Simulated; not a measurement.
# Simulated STM of W(110)-(rectangular two-atom cell)-Bi, hollow site

What would an STM show on W(110)-(rectangular two-atom cell)-Bi, hollow site at several biases?

Main program and level: unnamed code; plane-wave DFT, PBEsol, built-in PAW, in the first sound run; inputs show where later runs differ.

This is a report of a sequence of runs, with most program output left out.

## (1) Starting point

The cell holds 9 atoms: 8 W and 1 Bi. Cell: a = 4.469 Å, b = 3.160 Å, c = 26.476 Å, α = 90.0°, β = 90.0°, γ = 90.0°. Vacuum lies along c.

## (2) Relaxing the slab

The structure is relaxed first, because levels and dipoles at a surface follow the positions of the outer atoms.

The input, input.yaml:

```yaml
crystal:
  lattice:
    - [4.4689148571, 0.0, 0.0]
    - [0.0, 3.16, 0.0]
    - [0.0, 0.0, 26.475687073]
  atoms:
    - { symbol: W, position: [0.0, 0.0, 0.3210492697] }
    - { symbol: W, position: [0.5, 0.5, 0.3210492697] }
    - { symbol: W, position: [0.0, 0.5, 0.4054458492] }
    - { symbol: W, position: [0.5, 0.0, 0.4054458492] }
    - { symbol: W, position: [0.0, 0.0, 0.4898424287] }
    - { symbol: W, position: [0.5, 0.5, 0.4898424287] }
    - { symbol: W, position: [0.0, 0.5, 0.5742390082] }
    - { symbol: W, position: [0.5, 0.0, 0.5742390082] }
    - { symbol: Bi, position: [0.84, 0.0, 0.6789507303] }
kpoints:
  mp_grid: { grid: [6, 9, 1] }
hamiltonian:
  xc: pbesol
scf:
  occupations: { method: fermi_dirac, width: 0.1 }
  convergence: { dr2_threshold: 1.0e-08 }
efield:
  axis: 3
  dipole_correction: true
  ramp_position: 0.97
  ramp_width: 0.06
relax:
  f_tol: 0.015
  max_steps: 90
  constraints: [{ sites: [0, 1, 2, 3] }]
output:
  write_potential: true
  write_density: true
  volumetric_format: npy
```

Launch:

```bash
$ dft run input.yaml --threads 4 --pin off --max-ram 6144MiB --backend cpu --events-out ev --progress --plain --runs-dir out
```

Run time: 1.9 min. Hardware: 4 threads of Arm Neoverse V1, shared host; peak memory 1.1 GiB.

The steps of the relaxation:

| step | energy less that of the first step (eV) | largest force component (eV/Å) |
| --- | --- | --- |
| 1 | 0.0000 | 1.8157 |
| 2 | -0.3530 | 1.2260 |
| 3 | -0.5404 | 0.5152 |
| 4 | -0.6493 | 0.3205 |
| 5 | -0.7003 | 0.1588 |
| 6 | -0.7177 | 0.0179 |
| 7 | -0.7178 | 0.0072 |

Forces are held to the 2 operations that the run works with; a distortion that breaks them can't arise in this run.

The atoms that moved most (Å):

| atom | dx | dy | dz | length |
| --- | --- | --- | --- | --- |
| Bi9 | 0.712 | 0.000 | -0.492 | 0.865 |
| W7 | -0.004 | 0.000 | -0.096 | 0.096 |
| W5 | -0.002 | 0.000 | -0.031 | 0.031 |
| W8 | -0.003 | 0.000 | -0.007 | 0.008 |
| W6 | -0.002 | 0.000 | 0.006 | 0.006 |

The relaxed structure:

```cif
data_structure
_symmetry_space_group_name_H-M 'P 1'
_symmetry_Int_Tables_number 1
_cell_length_a 4.4689
_cell_length_b 3.1600
_cell_length_c 26.4757
_cell_angle_alpha 90.000
_cell_angle_beta 90.000
_cell_angle_gamma 90.000
_cell_volume 373.88
loop_
_atom_site_label
_atom_site_type_symbol
_atom_site_fract_x
_atom_site_fract_y
_atom_site_fract_z
_atom_site_occupancy
W1 W 0.00000 0.00000 0.32105 1
W2 W 0.50000 0.50000 0.32105 1
W3 W 0.00000 0.50000 0.40545 1
W4 W 0.50000 0.00000 0.40545 1
W5 W 0.99954 0.00000 0.48868 1
W6 W 0.49953 0.50000 0.49006 1
W7 W 0.99919 0.50000 0.57062 1
W8 W 0.49922 0.00000 0.57398 1
Bi9 Bi 0.99924 0.00000 0.66036 1
```

Numbers from this step:

```
energy at zero smearing        : -94289.8625 eV
work function, upper face      : 4.111 eV
work function, lower face      : 4.976 eV
dipole along the normal        : 0.06754 e·Å
step between the vacuum levels : -0.8654 eV
```

The relaxation took 7 steps and lowered the energy by 0.72 eV; the largest force on the free atoms ends at 0.0072 eV/Å.

The work function of the upper face is 4.11 eV.

## (3) Band densities for the images

This step: plane-wave DFT, PBEsol, built-in PAW; Tersoff-Hamann images.

In the Tersoff-Hamann model the current follows the density of the states between the Fermi level and the bias, at the tip's place. That density is a faint tail, so the mesh is dense, empty bands are added and converged tightly, and narrow windows give the spectrum.

The input, input.yaml:

```yaml
crystal:
  lattice:
    - [4.4689148571, 0.0, 0.0]
    - [0.0, 3.16, 0.0]
    - [0.0, 0.0, 26.475687073]
  atoms:
    - { symbol: W, position: [0.0, 0.0, 0.3210492697] }
    - { symbol: W, position: [0.5, 0.5, 0.3210492697] }
    - { symbol: W, position: [0.0, 0.5, 0.4054458492] }
    - { symbol: W, position: [0.5, 0.0, 0.4054458492] }
    - { symbol: W, position: [-0.0004629205, 0.0, 0.4886759577] }
    - { symbol: W, position: [0.4995287808, 0.5, 0.4900563686] }
    - { symbol: W, position: [-0.0008115251, 0.5, 0.5706184047] }
    - { symbol: W, position: [0.4992188754, 0.0, 0.5739778218] }
    - { symbol: Bi, position: [0.9992351224, 0.0, 0.6603552527] }
kpoints:
  mp_grid: { grid: [14, 20, 1] }
hamiltonian:
  xc: pbesol
scf:
  occupations: { method: fermi_dirac, width: 0.05 }
  convergence: { dr2_threshold: 1.0e-09 }
  n_extra_bands: 20
efield:
  axis: 3
  dipole_correction: true
  ramp_position: 0.97
  ramp_width: 0.06
output:
  band_densities:
    - { e_range: [-0.2, 0] }
    - { e_range: [-0.7, 0] }
    - { e_range: [-1.5, 0] }
    - { e_range: [0, 0.2] }
    - { e_range: [0, 0.7] }
    - { e_range: [0, 1.5] }
    - { e_range: [-2.0, -1.8] }
    - { e_range: [-1.8, -1.6] }
    - { e_range: [-1.6, -1.4] }
    - { e_range: [-1.4, -1.2] }
    - { e_range: [-1.2, -1.0] }
    - { e_range: [-1.0, -0.8] }
    - { e_range: [-0.8, -0.6] }
    - { e_range: [-0.6, -0.4] }
    - { e_range: [-0.4, -0.2] }
    - { e_range: [0.2, 0.4] }
    - { e_range: [0.4, 0.6] }
    - { e_range: [0.6, 0.8] }
    - { e_range: [0.8, 1.0] }
    - { e_range: [1.0, 1.2] }
    - { e_range: [1.2, 1.4] }
    - { e_range: [1.4, 1.6] }
    - { e_range: [1.6, 1.8] }
    - { e_range: [1.8, 2.0] }
  band_residual_tolerance: 0.0001
  dos: { projected: true, e_range: [-5, 4] }
  write_potential: true
  write_density: true
  volumetric_format: npy
```

The job ended after 2.5 min (4 threads; peak memory 2.9 GiB; 9.7 min of CPU time).

Numbers from this step:

- energy at zero smearing: -94289.8838 eV
- work function, upper face: 4.125 eV
- work function, lower face: 4.987 eV
- dipole along the normal: 0.06724 e·Å
- decay constant at -0.2 V: 1.186 Å⁻¹
- decay constant at -0.7 V: 1.203 Å⁻¹
- decay constant at -1.5 V: 1.225 Å⁻¹
- decay constant at +0.2 V: 1.050 Å⁻¹
- decay constant at +0.7 V: 1.071 Å⁻¹
- decay constant at +1.5 V: 0.9957 Å⁻¹
- step between the vacuum levels: -0.8616 eV

Tip height over the top atom over a1 and a2. Constant current at the density 5.468e-07 e/Å^3, sample bias +0.2 V.

Values in Å, 12 rows by 16 columns, each cell a mean:
```
4.544 4.541 4.534 4.523 4.511 4.498 4.487 4.479 4.478 4.482 4.492 4.504 4.517 4.529 4.538 4.543
4.540 4.536 4.529 4.519 4.507 4.494 4.482 4.475 4.473 4.478 4.487 4.499 4.513 4.524 4.533 4.539
4.533 4.530 4.523 4.512 4.499 4.487 4.475 4.468 4.466 4.470 4.480 4.492 4.506 4.518 4.527 4.532
4.526 4.522 4.515 4.504 4.491 4.479 4.467 4.460 4.458 4.463 4.472 4.484 4.498 4.510 4.519 4.525
4.520 4.516 4.508 4.498 4.485 4.472 4.461 4.453 4.452 4.456 4.465 4.478 4.491 4.503 4.512 4.518
4.516 4.513 4.505 4.495 4.482 4.469 4.457 4.450 4.448 4.453 4.462 4.475 4.488 4.500 4.509 4.515
4.518 4.514 4.506 4.496 4.483 4.470 4.459 4.451 4.449 4.454 4.464 4.476 4.489 4.501 4.510 4.516
4.522 4.519 4.511 4.501 4.488 4.475 4.463 4.456 4.455 4.459 4.468 4.481 4.494 4.506 4.515 4.521
4.530 4.526 4.519 4.508 4.495 4.483 4.471 4.464 4.462 4.466 4.476 4.488 4.502 4.514 4.523 4.528
4.537 4.533 4.526 4.516 4.503 4.490 4.479 4.472 4.470 4.474 4.484 4.496 4.509 4.521 4.530 4.536
4.543 4.539 4.532 4.522 4.509 4.496 4.485 4.478 4.476 4.480 4.490 4.502 4.515 4.527 4.536 4.541
4.545 4.542 4.535 4.524 4.512 4.499 4.488 4.480 4.479 4.483 4.493 4.505 4.518 4.530 4.539 4.544
```
Columns: a1 from 0 to 0.967; rows upwards: a2 from 0 to 0.958.

Tip height over the top atom over a1 and a2. Constant current at the density 3.143e-04 e/Å^3, sample bias +1.5 V.

Ten even steps from '_' (2.79 Å) to '@' (3.13 Å):
```
@@@@@@@@%%%%##****++==--::..........::--==++**####%%%%@@@@@@
@@@@@@@@%%%%##****++==--::..........::--==++****##%%%%@@@@@@
@@@@@@@@%%%%##**++++==--::..........::--==++****##%%%%@@@@@@
@@@@@@@@%%%%##**++====--::..........::--==++++**##%%%%@@@@@@
@@@@@@@@%%%%##**++==--::::....__....::----==++**##%%%%@@@@@@
@@@@@@@@%%%%##**++==--::....______..::::--==++**##%%%%@@@@@@
@@@@@@%%%%####**++==--::....______....::--==++**####%%%%@@@@
@@@@@@%%%%####**++==--::..________....::--==++**####%%%%@@@@
@@@@@@%%%%##****++==--::..__________..::--==++****##%%%%@@@@
@@@@@@%%%%##**++++==--::..__________..::--==++****##%%%%@@@@
@@@@%%%%%%##**++++==--::..__________..::--==++++**##%%%%%%@@
@@@@%%%%%%##**++====--::..__________..::--==++++**##%%%%%%@@
@@@@%%%%%%##**++++==--::..__________..::--==++++**##%%%%%%@@
@@@@@@%%%%##**++++==--::..__________..::--==++****##%%%%@@@@
@@@@@@%%%%##****++==--::..__________..::--==++****##%%%%@@@@
@@@@@@%%%%####**++==--::..________....::--==++**####%%%%@@@@
@@@@@@%%%%####**++==--::....______....::--==++**####%%%%@@@@
@@@@@@@@%%%%##**++==--::....______..::::--==++**##%%%%@@@@@@
@@@@@@@@%%%%##**++==--::::....__....::----==++**##%%%%@@@@@@
@@@@@@@@%%%%##**++====--::..........::--==++++**##%%%%@@@@@@
@@@@@@@@%%%%##**++++==--::..........::--==++****##%%%%@@@@@@
@@@@@@@@%%%%##****++==--::..........::--==++****##%%%%@@@@@@
@@@@@@@@%%%%##****++==--::..........::--==++**####%%%%@@@@@@
@@@@@@@@%%%%##****++==--::........::::--==++**####%%@@@@@@@@
```
Columns: a1 from 0 to 0.967; rows upwards: a2 from 0 to 0.958.

Tip height over the top atom over a1 and a2. Constant current at the density 9.828e-05 e/Å^3, sample bias -0.7 V.

Values in Å, 12 rows by 16 columns, each cell a mean:
```
3.27 3.25 3.21 3.15 3.06 2.96 2.85 2.76 2.74 2.80 2.90 3.01 3.11 3.18 3.24 3.27
3.24 3.23 3.18 3.12 3.03 2.93 2.82 2.73 2.71 2.77 2.87 2.98 3.08 3.15 3.21 3.24
3.20 3.18 3.13 3.07 2.98 2.87 2.76 2.67 2.65 2.71 2.81 2.93 3.02 3.10 3.16 3.19
3.13 3.11 3.07 3.00 2.91 2.80 2.68 2.60 2.57 2.63 2.74 2.85 2.96 3.04 3.09 3.13
3.07 3.05 3.00 2.93 2.84 2.72 2.61 2.52 2.50 2.56 2.66 2.78 2.89 2.97 3.03 3.06
3.03 3.01 2.96 2.89 2.79 2.68 2.56 2.47 2.45 2.51 2.62 2.74 2.84 2.93 2.99 3.02
3.04 3.02 2.98 2.90 2.81 2.69 2.58 2.49 2.47 2.53 2.63 2.75 2.86 2.94 3.00 3.04
3.10 3.08 3.03 2.96 2.87 2.76 2.64 2.55 2.53 2.59 2.70 2.82 2.92 3.00 3.06 3.09
3.17 3.15 3.10 3.03 2.94 2.84 2.72 2.64 2.61 2.67 2.78 2.89 2.99 3.07 3.13 3.16
3.22 3.20 3.16 3.10 3.01 2.90 2.79 2.70 2.68 2.74 2.85 2.96 3.05 3.13 3.18 3.22
3.26 3.24 3.20 3.14 3.05 2.95 2.84 2.75 2.73 2.79 2.89 3.00 3.10 3.17 3.22 3.25
3.28 3.26 3.22 3.15 3.07 2.97 2.86 2.77 2.75 2.81 2.91 3.02 3.11 3.19 3.24 3.27
```
Columns: a1 from 0 to 0.967; rows upwards: a2 from 0 to 0.958.

Tip height over the top atom over a1 and a2. Constant current at the density 2.664e-06 e/Å^3, sample bias -0.7 V.

Values in Å, 12 rows by 16 columns, each cell a mean:
```
4.65 4.64 4.61 4.57 4.52 4.46 4.40 4.36 4.35 4.38 4.43 4.49 4.55 4.59 4.63 4.65
4.64 4.63 4.60 4.56 4.51 4.45 4.39 4.35 4.34 4.37 4.42 4.48 4.54 4.58 4.62 4.64
4.62 4.61 4.58 4.54 4.49 4.43 4.37 4.33 4.32 4.35 4.40 4.46 4.52 4.56 4.60 4.62
4.60 4.59 4.56 4.52 4.47 4.41 4.35 4.31 4.30 4.33 4.38 4.44 4.49 4.54 4.58 4.60
4.58 4.57 4.54 4.50 4.45 4.39 4.33 4.29 4.28 4.31 4.36 4.42 4.47 4.52 4.56 4.58
4.57 4.56 4.53 4.49 4.44 4.38 4.32 4.28 4.27 4.30 4.35 4.41 4.46 4.51 4.55 4.57
4.58 4.57 4.54 4.49 4.44 4.38 4.32 4.28 4.27 4.30 4.35 4.41 4.47 4.52 4.55 4.57
4.59 4.58 4.55 4.51 4.46 4.40 4.34 4.30 4.29 4.32 4.37 4.43 4.48 4.53 4.57 4.59
4.61 4.60 4.57 4.53 4.48 4.42 4.36 4.32 4.31 4.34 4.39 4.45 4.50 4.55 4.59 4.61
4.63 4.62 4.59 4.55 4.50 4.44 4.38 4.34 4.33 4.36 4.41 4.47 4.53 4.57 4.61 4.63
4.65 4.64 4.61 4.57 4.52 4.46 4.40 4.36 4.35 4.37 4.42 4.48 4.54 4.59 4.63 4.64
4.66 4.64 4.62 4.58 4.52 4.46 4.41 4.36 4.36 4.38 4.43 4.49 4.55 4.60 4.63 4.65
```
Columns: a1 from 0 to 0.967; rows upwards: a2 from 0 to 0.958.

Density over a1 and a2. Constant height 4.5 Å over the top atom, sample bias +0.7 V.

Ten even steps from '_' (2.21 × 1e-6 e/Å³) to '@' (2.85 × 1e-6 e/Å³):
```
@@@@@@@@%%##****++==--::::..........::::--==++****##%%@@@@@@
@@@@@@@@%%##****++==--::::..........::::--==++****##%%@@@@@@
@@@@@@%%%%##**++====--::..............::--====++**##%%%%@@@@
@@@@@@%%%%##**++==----::......__......::----==++**##%%%%@@@@
@@@@%%%%####**++==--::::....______....::::--==++**####%%%%@@
@@%%%%%%##****++==--::::....______....::::--==++****##%%%%%%
%%%%%%%%##**++++==--::....__________....::--==++++**####%%%%
%%%%%%####**++==----::....__________....::----==++**####%%%%
%%%%%%####**++==--::::..______________..::::--==++****##%%%%
%%%%####****++==--::::..______________..::::--==++****####%%
%%%%####****++==--::::..______________..::::--==++****####%%
%%%%####****++==--::::..______________..::::--==++****####%%
%%%%####****++==--::::..______________..::::--==++****####%%
%%%%####****++==--::::..______________..::::--==++****####%%
%%%%%%####**++==--::::..______________..::::--==++****##%%%%
%%%%%%####**++==----::....__________....::----==++**####%%%%
%%%%%%%%##**++++==--::....__________....::--==++++**####%%%%
@@%%%%%%##****++==--::::....______....::::--==++****##%%%%%%
@@@@%%%%####**++==--::::....______....::::--==++**####%%%%@@
@@@@@@%%%%##**++==----::......__......::----==++**##%%%%@@@@
@@@@@@%%%%##**++====--::..............::--====++**##%%%%@@@@
@@@@@@@@%%##****++==--::::..........::::--==++****##%%@@@@@@
@@@@@@@@%%##****++==--::::..........::::--==++****##%%@@@@@@
@@@@@@@@%%####**++==--::::..........::::--==++****##%%@@@@@@
```
Columns: a1 from 0 to 0.967; rows upwards: a2 from 0 to 0.958.

The local density of states 4 A over the top atom by energy, zero at the Fermi level; values in e/(Å³ eV):

| energy (eV) | mean over the cell | over Bi (atom 9) |
| --- | --- | --- |
| -1.90 | 1.5e-5 | 2.0e-5 |
| -1.70 | 1.6e-5 | 2.2e-5 |
| -1.50 | 1.8e-5 | 2.3e-5 |
| -1.30 | 1.6e-5 | 2.1e-5 |
| -1.10 | 5.9e-6 | 7.9e-6 |
| -0.90 | 7.4e-6 | 9.8e-6 |
| -0.70 | 1.3e-5 | 1.9e-5 |
| -0.50 | 1.7e-5 | 2.4e-5 |
| -0.30 | 1.2e-5 | 1.7e-5 |
| -0.10 | 6.4e-6 | 8.7e-6 |
| 0.10 | 7.9e-6 | 8.7e-6 |
| 0.30 | 1.2e-5 | 1.4e-5 |
| 0.50 | 1.2e-5 | 1.4e-5 |
| 0.70 | 2.1e-5 | 2.3e-5 |
| 0.90 | 4.7e-5 | 5.3e-5 |
| 1.10 | 3.4e-5 | 3.7e-5 |
| 1.30 | 6.9e-5 | 7.2e-5 |
| 1.50 | 3.9e-5 | 4.3e-5 |
| 1.70 | 1.1e-4 | 9.6e-5 |
| 1.90 | 2.8e-4 | 2.6e-4 |

States from -0.7 to 0 eV. Table of planar mean of the window's density by height over the top atom:

| height over the top atom (Å) | planar mean of the window's density (e/Å³) |
| --- | --- |
| 1.50 | 0.00330 |
| 1.75 | 0.00192 |
| 2.00 | 0.00108 |
| 2.25 | 6.0e-4 |
| 2.50 | 3.3e-4 |
| 2.75 | 1.8e-4 |
| 3.00 | 9.8e-5 |
| 3.25 | 5.4e-5 |
| 3.50 | 3.0e-5 |
| 3.75 | 1.6e-5 |
| 4.00 | 8.9e-6 |
| 4.25 | 4.9e-6 |
| 4.50 | 2.7e-6 |
| 4.75 | 1.5e-6 |
| 5.00 | 8.0e-7 |
| 5.25 | 4.4e-7 |
| 5.50 | 2.4e-7 |
| 5.75 | 1.3e-7 |
| 6.00 | 7.2e-8 |
| 6.25 | 4.0e-8 |
| 6.50 | 2.2e-8 |
| 6.75 | 1.2e-8 |
| 7.00 | 6.6e-9 |

Projected DOS per atom over height of the atomic layer and energy from the Fermi level. Layers: W2 W2 W2 W2 Bi from below.

Ten even steps from '0' (0.17 states/eV) to '9' (1.83 states/eV), each cell a mean:
```
33331
67863
68973
86572
55462
56552
54441
54341
52220
41010
40032
51233
62243
94574
74673
55564
86672
59953
12232
23231
45430
25540
```
Columns: height of the atomic layer (Å) from 8.5 to 17.5; rows upwards: energy from the Fermi level (eV) from -4.97 to 3.92.

Band density in the ca plane at fractional y = 0.000, with atoms of W and Bi within 0.2 Å of it.

Ten steps, logarithmic in the rise over the least value, from '0' (0.00 × 1e-2 Å⁻³) to '9' (3.35 × 1e-2 Å⁻³), each cell a mean:
```
89975323455677764322223334344421000000000000
78864333444577643344334554555321000000000000
76544455444566544455545666654310000000000000
76555566544455444567666666543210000000000000
66555677765444346888887655432100000000000000
66556777875443357998998654332100000000000000
66556777775443357998898654432100000000000000
76555567654444445678776665543210000000000000
76544566544455544466555666654210000000000000
77654444444567644444444565654321000000000000
79974333445577653333234434455321000000000000
88975322456777764222223345334421000000000000
```
Columns run along c (16.0 Å, from fractional 0.32 to 0.92 of the cell), rows up along a (4.5 Å). Atoms in or near the plane, at fractional coordinates: W at (0.32, 0.00), W at (0.41, 0.50), W at (0.49, 0.00), W at (0.57, 0.50), Bi at (0.66, 0.00).

Band density in the ca plane at fractional y = 0.000, with atoms of W and Bi within 0.2 Å of it.

Values in units of 1e-2 Å⁻³, 7 rows by 16 columns, each cell a mean:
```
7.8 2.6 0.6 1.2 2.9 2.1 1.1 1.0 1.2 1.4 1.8 0.2 0.0 0.0 0.0 0.0
3.2 1.1 1.1 0.9 1.6 1.2 1.6 1.9 2.6 3.1 1.3 0.1 0.0 0.0 0.0 0.0
2.8 1.7 2.7 1.8 1.0 1.0 4.6 5.1 3.1 1.8 0.5 0.1 0.0 0.0 0.0 0.0
2.4 2.3 3.4 2.9 0.9 1.2 9.2 8.1 3.7 1.2 0.3 0.0 0.0 0.0 0.0 0.0
3.0 1.4 2.2 1.3 1.1 1.0 3.0 3.8 2.9 2.2 0.7 0.1 0.0 0.0 0.0 0.0
4.2 1.3 0.9 0.9 2.0 1.4 1.4 1.5 2.3 2.7 1.6 0.2 0.0 0.0 0.0 0.0
7.9 3.0 0.6 1.4 3.3 2.6 1.1 0.9 1.0 1.3 1.7 0.3 0.0 0.0 0.0 0.0
```
Columns run along c (16.0 Å, from fractional 0.32 to 0.92 of the cell), rows up along a (4.5 Å). Atoms in or near the plane, at fractional coordinates: W at (0.32, 0.00), W at (0.41, 0.50), W at (0.49, 0.00), W at (0.57, 0.50), Bi at (0.66, 0.00).

(Part 1 of 2 ends here.)

[Logs are printed without paths, hosts, clocks, repeated set-up lines and the standing remarks that a program may print on its own settings, such as how far it seeks lower states.]

[Hosts, paths, dates, database ids (printed as entryN), source tags and the programs' standing remarks are cut or masked in the printed files.]
